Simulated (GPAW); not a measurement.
# 2H-TiCl2 monolayer: work function by functional and basis

How far do functional and basis move the work function of 2H-TiCl2 monolayer? Where a layer proves gapped, the work function hangs on where the smearing puts the Fermi level, and the band edges take its place.

Program: GPAW 26.7.0. Level of theory: GPAW, PAW setups; layer in a repeated cell with vacuum, relaxation of atoms and in-plane cell, in the first sound run; inputs show where later runs differ. Results are calculated unless marked as measured.

### 1. The structure

The cell holds 3 atoms: 2 Cl and 1 Ti. Its edges and angles: a = 3.377 Å, b = 3.377 Å, c = 21.319 Å, α = 90.0°, β = 90.0°, γ = 120.0°. Vacuum lies along c.

### 2. Relaxing the atoms

The atoms are relaxed first, since the surface dipole, and with it the work function, follows the positions of the outer layers.

run.py reads:

```python
import json
import numpy as np
from ase import Atoms
from ase.filters import FrechetCellFilter
from ase.optimize import BFGS
from gpaw import GPAW, PW

slab = Atoms(
    ['Cl', 'Ti', 'Cl'],
    positions=[
        [-0.00000, 1.94946, 9.00000],
        [0.00000, 0.00000, 10.65928],
        [-0.00000, 1.94946, 12.31856]],
    cell=[[3.37656, 0.0, 0.0], [-1.68828, 2.92419, 0.0], [0.0, 0.0, 21.3186]],
    pbc=[True, True, True])

slab.calc = GPAW(mode=PW(600), xc='PBE', kpts={'size': (9, 9, 1), 'gamma': True},
                 occupations={'name': 'fermi-dirac', 'width': 0.05}, nbands='160%',
                 convergence={'density': 1e-05}, maxiter=200,
                 symmetry={'tolerance': 1e-3}, txt='slab.txt')
result = {}
# The in-plane cell is free; stress needs a cell that repeats along all three vectors
path = []
opt = BFGS(FrechetCellFilter(slab, mask=[1, 1, 0, 0, 0, 1]), maxstep=0.2)
opt.attach(lambda: path.append((slab.get_potential_energy(), slab.positions.tolist(), slab.get_forces().tolist())))
result['relaxed'] = bool(opt.run(fmax=0.02, steps=45))
result['path'] = path
result['cell'] = slab.cell.tolist()
print('in-plane lattice', slab.cell.cellpar().round(4)[[0, 1, 5]])
energy = slab.get_potential_energy()
fermi = slab.calc.get_fermi_level()
v = slab.calc.get_electrostatic_potential().mean((0, 1)) - fermi
n = slab.calc.get_pseudo_density().mean((0, 1))
L = slab.cell[2, 2]
z = np.arange(len(v)) * L / len(v)
low, high = slab.positions[:, 2].min(), slab.positions[:, 2].max()
below, above = np.interp([low - 6.8, high + 6.8], z, v)
slopes = [np.interp(x, z, np.gradient(v, z)) for x in (low - 6.8, high + 6.8)]
eps = np.array([[slab.calc.get_eigenvalues(k, s) for k in range(len(slab.calc.get_ibz_k_points()))]
                for s in range(slab.calc.get_number_of_spins())]) - fermi
top, bottom = eps[eps < 0].max(), eps[eps > 0].min()
dipole = slab.get_dipole_moment()[2]
print(f'energy {energy:.4f} eV, Fermi level {fermi:.4f} eV, dipole {dipole:.5f} e A')
print(f'potential 6.8 A off the faces, from the Fermi level: lower {below:.4f} eV, upper {above:.4f} eV')
print(f'slope of the potential there: lower {slopes[0]:.5f}, upper {slopes[1]:.5f} eV/A')
print(f'nearest levels on the mesh: {top:.4f} and {bottom:.4f} eV')
print('magnetic moment', round(slab.get_magnetic_moment(), 3))
result.update(energy=energy, fermi=fermi, dipole=dipole, below=below, above=above, slopes=slopes, edges=[top, bottom],
              z=z.tolist(), v=v.tolist(), n=n.tolist(), positions=slab.positions.tolist(),
              forces=slab.get_forces(apply_constraint=False).tolist(), moments=slab.get_magnetic_moments().tolist())
json.dump(result, open('result.json', 'w'))
```

Started as:

```bash
> OMP_NUM_THREADS=1 OPENBLAS_NUM_THREADS=1 python run.py
```

Output:

```text
Step          Energy          fmax
BFGS:    0      -14.712197        0.855601
BFGS:    1      -14.747866        0.740450
BFGS:    2      -14.840765        0.257374
BFGS:    3      -14.846671        0.087370
BFGS:    4      -14.846723        0.064708
BFGS:    5      -14.846750        0.065272
BFGS:    6      -14.846787        0.048196
BFGS:    7      -14.846807        0.016434
in-plane lattice [  3.2724   3.2724 120.    ]
energy -14.8468 eV, Fermi level -0.6283 eV, dipole -0.00041 e A
potential 6.8 A off the faces, from the Fermi level: lower 3.8332 eV, upper 3.8350 eV
slope of the potential there: lower -0.00040, upper -0.00038 eV/A
nearest levels on the mesh: -0.4194 and 0.5025 eV
magnetic moment 0.0
```

It took 1.8 min on 1 thread of AMD EPYC 9R14 (Zen 4), shared host; peak memory 0.35 GiB.

This run has no spin polarisation, although Ti can carry a moment.

Numbers from this step:

```yaml
dipole_along_the_normal: -4.07e-4 e·Å
levels_nearest_the_fermi_level_on_the_mesh: -0.4194, 0.5025 eV from the Fermi level
```

Table of electrostatic potential energy of an electron (without an applied field's), less the Fermi level, planar mean by z:

z (Å), electrostatic potential energy of an electron (without an applied field's), less the Fermi level, planar mean (eV) and a bar from the least value:
```
        0        3.8 ##############################
        1        3.8 ##############################
        2        3.8 ##############################
        3        3.8 ##############################
        4        3.8 ##############################
        5        3.8 ##############################
        6        3.8 ##############################
        7        3.8 ##############################
        8        2.6 ############################
        9      -18.3 
       10       -6.2 ################
       11      -11.9 #########
       12      -14.3 #####
       13        0.1 #########################
       14        3.7 ##############################
       15        3.8 ##############################
       16        3.8 ##############################
       17        3.8 ##############################
       18        3.8 ##############################
       19        3.8 ##############################
       20        3.8 ##############################
       21        3.8 ##############################
```

The pseudo valence density, planar mean oscillates, so the rows of the table below give means over windows of 1 Å about each position, cut where the curve ends. Its maxima inside the range that stand out by 2 % of the span (Å: e/Å³): 9.4: 0.550, 10.6: 1.31, 11.9: 0.550. Its minima: 9.9: 0.382, 11.4: 0.382.

Table of pseudo valence density, planar mean by z; means over each step:

z (Å), pseudo valence density, planar mean (e/Å³) and a bar:
```
        5       0.00 
        6       0.00 
        7       0.00 
        8       0.12 ####
        9       0.49 #################
       10       0.59 #####################
       11       0.84 ##############################
       12       0.49 #################
       13       0.25 #########
       14       0.01 
       15       0.00 
       16       0.00
```

The relaxation lowered the energy of the cell by 0.135 eV (energies extrapolated to zero smearing; the optimiser's log prints free energies). The largest force left on a free atom is 0.016 eV/Å.

### 3. Plane waves, PBE

With the geometry fixed, the planar mean of the potential gives the vacuum level on each side.

This step: GPAW, PAW setups; slab in vacuum (GPAW 26.7.0).

The cell differs from the one that the last finished run ended in (c 21.319 → 21.172 Å).

Changes to run.py since step 2:

```diff
@@ -3,4 +3,2 @@
 from ase import Atoms
-from ase.filters import FrechetCellFilter
-from ase.optimize import BFGS
 from gpaw import GPAW, PW
@@ -10,21 +8,14 @@
     positions=[
-        [-0.00000, 1.94946, 9.00000],
-        [0.00000, 0.00000, 10.65928],
-        [-0.00000, 1.94946, 12.31856]],
-    cell=[[3.37656, 0.0, 0.0], [-1.68828, 2.92419, 0.0], [0.0, 0.0, 21.3186]],
-    pbc=[True, True, True])
+        [0.00000, 1.88930, 9.00000],
+        [0.00000, -0.00000, 10.58613],
+        [-0.00000, 1.88930, 12.17226]],
+    cell=[[3.27236, 0.0, 0.0], [-1.63618, 2.83395, 0.0], [0.0, 0.0, 21.1723]],
+    pbc=[True, True, False])
 
-slab.calc = GPAW(mode=PW(600), xc='PBE', kpts={'size': (9, 9, 1), 'gamma': True},
+slab.calc = GPAW(mode=PW(400), xc='PBE', kpts={'size': (9, 9, 1), 'gamma': True},
                  occupations={'name': 'fermi-dirac', 'width': 0.05}, nbands='160%',
                  convergence={'density': 1e-05}, maxiter=200,
+                 poissonsolver={'dipolelayer': 'xy'},
                  symmetry={'tolerance': 1e-3}, txt='slab.txt')
 result = {}
-# The in-plane cell is free; stress needs a cell that repeats along all three vectors
-path = []
-opt = BFGS(FrechetCellFilter(slab, mask=[1, 1, 0, 0, 0, 1]), maxstep=0.2)
-opt.attach(lambda: path.append((slab.get_potential_energy(), slab.positions.tolist(), slab.get_forces().tolist())))
-result['relaxed'] = bool(opt.run(fmax=0.02, steps=45))
-result['path'] = path
-result['cell'] = slab.cell.tolist()
-print('in-plane lattice', slab.cell.cellpar().round(4)[[0, 1, 5]])
 energy = slab.get_potential_energy()
```

Output:

```text
energy -14.7293 eV, Fermi level -0.6029 eV, dipole -0.00041 e A
potential 6.8 A off the faces, from the Fermi level: lower 3.8276 eV, upper 3.8359 eV
slope of the potential there: lower -0.00003, upper 0.00003 eV/A
nearest levels on the mesh: -0.4191 and 0.5021 eV
magnetic moment 0.0
```

Run time: 9.8 s. Hardware: 1 thread; peak memory 0.18 GiB.

This step gave:

* levels nearest the Fermi level on the mesh: -0.4191, 0.5021 eV from the Fermi level
* upper work function: 3.836 eV
* lower work function: 3.828 eV
* upper ionisation energy: 4.255 eV

Electrostatic potential energy of an electron (without an applied field's), less the Fermi level, planar mean against z:

```csv
z (Å),"electrostatic potential energy of an electron (without an applied field's), less the Fermi level, planar mean (eV)"
0,3.83
1,3.83
2,3.83
3,3.83
4,3.83
5,3.83
6,3.82
7,3.77
8,2.22
9,-18.9
10,-7.19
11,-10.3
12,-16.5
13,0.900
14,3.74
15,3.83
16,3.84
17,3.84
18,3.84
19,3.84
20,3.84
21,3.83
```

The pseudo valence density, planar mean oscillates, so the rows of the table below give means over windows of 0.5 Å about each position, cut where the curve ends. Its maxima inside the range that stand out by 2 % of the span (Å: e/Å³): 9.29: 0.550, 10.59: 1.35, 11.88: 0.550. Its minima: 9.72: 0.394, 11.45: 0.394.

Table of pseudo valence density, planar mean by z; means over each step:

z (Å), pseudo valence density, planar mean (e/Å³) and a bar:
```
      5.5       0.00 
      6.0       0.00 
      6.5       0.00 
      7.0       0.00 
      7.5       0.02 #
      8.0       0.12 ###
      8.5       0.38 ##########
      9.0       0.50 #############
      9.5       0.48 #############
     10.0       0.55 ###############
     10.5       1.14 ##############################
     11.0       0.75 ####################
     11.5       0.44 ############
     12.0       0.51 ##############
     12.5       0.46 ############
     13.0       0.19 #####
     13.5       0.04 #
     14.0       0.01 
     14.5       0.00 
     15.0       0.00 
     15.5       0.00
```

The layer is gapped, so the Fermi level lies somewhere inside the gap, set by smearing and numerics, and these work functions are no property of the material; the band edges below the vacuum level are. The potential is flat to 2.8e-5 eV/Å where it is read, so the vacuum is wide enough.

### 4. Self-consistent run: xc = "vdW-DF2"

The same geometry under vdW-DF2, to see how far the functional moves the levels against the vacuum (the van der Waals functionals take revPBE setups).

Changes to run.py since step 3:

```diff
@@ -14,3 +14,3 @@
 
-slab.calc = GPAW(mode=PW(400), xc='PBE', kpts={'size': (9, 9, 1), 'gamma': True},
+slab.calc = GPAW(mode=PW(400), xc='vdW-DF2', kpts={'size': (9, 9, 1), 'gamma': True},
                  occupations={'name': 'fermi-dirac', 'width': 0.05}, nbands='160%',
```

Output:

```text
energy -113.9786 eV, Fermi level -1.0910 eV, dipole -0.00041 e A
potential 6.8 A off the faces, from the Fermi level: lower 4.4100 eV, upper 4.4184 eV
slope of the potential there: lower -0.00038, upper 0.00038 eV/A
nearest levels on the mesh: -0.3543 and 0.3290 eV
magnetic moment 0.0
```

It took 17 s on 1 thread; peak memory 0.32 GiB.

Numbers from this step:

* levels nearest the Fermi level on the mesh: -0.3543, 0.3290 eV from the Fermi level
* upper work function: 4.418 eV
* lower work function: 4.410 eV
* upper ionisation energy: 4.773 eV

Table of electrostatic potential energy of an electron (without an applied field's), less the Fermi level, planar mean by z:

```csv
z (Å),"electrostatic potential energy of an electron (without an applied field's), less the Fermi level, planar mean (eV)"
0,4.41
1,4.41
2,4.41
3,4.41
4,4.41
5,4.41
6,4.40
7,4.34
8,2.67
9,-18.6
10,-7.14
11,-10.3
12,-16.2
13,1.32
14,4.29
15,4.41
16,4.42
17,4.42
18,4.42
19,4.42
20,4.42
21,4.42
```

The pseudo valence density, planar mean oscillates, so the rows of the table below give means over windows of 0.5 Å about each position, cut where the curve ends. Its maxima inside the range that stand out by 2 % of the span (Å: e/Å³): 9.29: 0.553, 10.59: 1.35, 11.88: 0.553. Its minima: 9.72: 0.391, 11.45: 0.391.

Pseudo valence density, planar mean against z; means over each step:

z (Å), pseudo valence density, planar mean (e/Å³) and a bar:
```
      5.5       0.00 
      6.0       0.00 
      6.5       0.00 
      7.0       0.00 
      7.5       0.02 #
      8.0       0.12 ###
      8.5       0.38 ##########
      9.0       0.50 #############
      9.5       0.48 #############
     10.0       0.55 ##############
     10.5       1.14 ##############################
     11.0       0.75 ####################
     11.5       0.44 ############
     12.0       0.52 ##############
     12.5       0.46 ############
     13.0       0.19 #####
     13.5       0.04 #
     14.0       0.01 
     14.5       0.00 
     15.0       0.00 
     15.5       0.00
```

Force by atom:

```csv
atom,x (eV/Å),y (eV/Å),z (eV/Å),size
Cl1,0.000,0.000,-0.686,0.686
Ti2,0.000,0.000,0.000,0.000
Cl3,0.000,0.000,0.686,0.686
```

The highest filled level lies 0.354 eV under the Fermi level, so the ionisation energy from the upper face is 4.418 + 0.354 = 4.773 eV, against 4.255 eV in the base run.

### 5. Self-consistent run: xc = "revPBE"

The same geometry under revPBE, to see how far the functional moves the levels against the vacuum.

Changes to run.py since step 4:

```diff
@@ -14,3 +14,3 @@
 
-slab.calc = GPAW(mode=PW(400), xc='vdW-DF2', kpts={'size': (9, 9, 1), 'gamma': True},
+slab.calc = GPAW(mode=PW(400), xc='revPBE', kpts={'size': (9, 9, 1), 'gamma': True},
                  occupations={'name': 'fermi-dirac', 'width': 0.05}, nbands='160%',
```

Output:

```text
energy -13.8478 eV, Fermi level -0.5050 eV, dipole -0.00041 e A
potential 6.8 A off the faces, from the Fermi level: lower 3.7235 eV, upper 3.7318 eV
slope of the potential there: lower -0.00003, upper 0.00003 eV/A
nearest levels on the mesh: -0.4207 and 0.5050 eV
magnetic moment 0.0
```

It took 9.8 s on 1 thread; peak memory 0.18 GiB.

Numbers from this step:

```yaml
levels_nearest_the_fermi_level_on_the_mesh: -0.4207, 0.5050 eV from the Fermi level
upper_work_function: 3.732 eV
lower_work_function: 3.724 eV
upper_ionisation_energy: 4.153 eV
```

The electrostatic potential energy of an electron (without an applied field's), less the Fermi level, planar mean by z:

z (Å), electrostatic potential energy of an electron (without an applied field's), less the Fermi level, planar mean (eV) and a bar from the least value:
```
      0.0        3.7 ##############################
      0.5        3.7 ##############################
      1.0        3.7 ##############################
      1.5        3.7 ##############################
      2.0        3.7 ##############################
      2.5        3.7 ##############################
      3.0        3.7 ##############################
      3.5        3.7 ##############################
      4.0        3.7 ##############################
      4.5        3.7 ##############################
      5.0        3.7 ##############################
      5.5        3.7 ##############################
      6.0        3.7 ##############################
      6.5        3.7 ##############################
      7.0        3.7 ##############################
      7.5        3.4 ##############################
      8.0        2.1 ############################
      8.5       -4.9 ###################
      9.0      -19.0 
      9.5       -7.4 ###############
     10.0       -7.3 ###############
     10.5      -16.1 ####
     11.0      -10.4 ###########
     11.5       -5.5 ##################
     12.0      -16.6 ###
     12.5      -10.3 ###########
     13.0        0.8 ##########################
     13.5        3.2 #############################
     14.0        3.6 ##############################
     14.5        3.7 ##############################
     15.0        3.7 ##############################
     15.5        3.7 ##############################
     16.0        3.7 ##############################
     16.5        3.7 ##############################
     17.0        3.7 ##############################
     17.5        3.7 ##############################
     18.0        3.7 ##############################
     18.5        3.7 ##############################
     19.0        3.7 ##############################
     19.5        3.7 ##############################
     20.0        3.7 ##############################
     20.5        3.7 ##############################
     21.0        3.7 ##############################
```

The highest filled level lies 0.421 eV under the Fermi level, so the ionisation energy from the upper face is 3.732 + 0.421 = 4.153 eV, against 4.255 eV in the base run.

### 6. OptPBE vdW: xc = "optPBE-vdW"

The same geometry under optPBE-vdW, to see how far the functional moves the levels against the vacuum (the van der Waals functionals take revPBE setups).

Changes to run.py since step 5:

```diff
@@ -14,3 +14,3 @@
 
-slab.calc = GPAW(mode=PW(400), xc='revPBE', kpts={'size': (9, 9, 1), 'gamma': True},
+slab.calc = GPAW(mode=PW(400), xc='optPBE-vdW', kpts={'size': (9, 9, 1), 'gamma': True},
                  occupations={'name': 'fermi-dirac', 'width': 0.05}, nbands='160%',
```

Output:

```text
energy -33.6105 eV, Fermi level -0.8468 eV, dipole -0.00041 e A
potential 6.8 A off the faces, from the Fermi level: lower 4.1173 eV, upper 4.1256 eV
slope of the potential there: lower -0.00003, upper 0.00003 eV/A
nearest levels on the mesh: -0.4113 and 0.4936 eV
magnetic moment 0.0
```

Wall time 17 s (1 thread); peak memory 0.32 GiB.

Numbers from this step:

```
levels nearest the Fermi level on the mesh : -0.4113, 0.4936 eV from the Fermi level
upper work function                        : 4.126 eV
lower work function                        : 4.117 eV
upper ionisation energy                    : 4.537 eV
```

The highest filled level lies 0.411 eV under the Fermi level, so the ionisation energy from the upper face is 4.126 + 0.411 = 4.537 eV, against 4.255 eV in the base run.

### 7. Self-consistent run: xc = "LDA"

The same geometry under LDA, to see how far the functional moves the levels against the vacuum.

Changes to run.py since step 6:

```diff
@@ -14,3 +14,3 @@
 
-slab.calc = GPAW(mode=PW(400), xc='optPBE-vdW', kpts={'size': (9, 9, 1), 'gamma': True},
+slab.calc = GPAW(mode=PW(400), xc='LDA', kpts={'size': (9, 9, 1), 'gamma': True},
                  occupations={'name': 'fermi-dirac', 'width': 0.05}, nbands='160%',
```

Output:

```text
energy -16.7123 eV, Fermi level -0.8598 eV, dipole -0.00041 e A
potential 6.8 A off the faces, from the Fermi level: lower 4.0799 eV, upper 4.0883 eV
slope of the potential there: lower -0.00003, upper 0.00003 eV/A
nearest levels on the mesh: -0.4139 and 0.4954 eV
magnetic moment 0.0
```

Elapsed: 9 s, on 1 thread; peak memory 0.18 GiB.

Numbers from this step:

| Quantity | Value |
| --- | --- |
| levels nearest the Fermi level on the mesh | -0.4139, 0.4954 eV from the Fermi level |
| upper work function | 4.088 eV |
| lower work function | 4.080 eV |
| upper ionisation energy | 4.502 eV |

The highest filled level lies 0.414 eV under the Fermi level, so the ionisation energy from the upper face is 4.088 + 0.414 = 4.502 eV, against 4.255 eV in the base run.

(Continued in part 2 of 2.)

[Logs are printed without paths, hosts, clocks, repeated set-up lines and the standing remarks that a program may print on its own settings, such as how far it seeks lower states.]

[Hosts, paths, dates, database ids (printed as entryN), source tags and the programs' standing remarks are cut or masked in the printed files.]
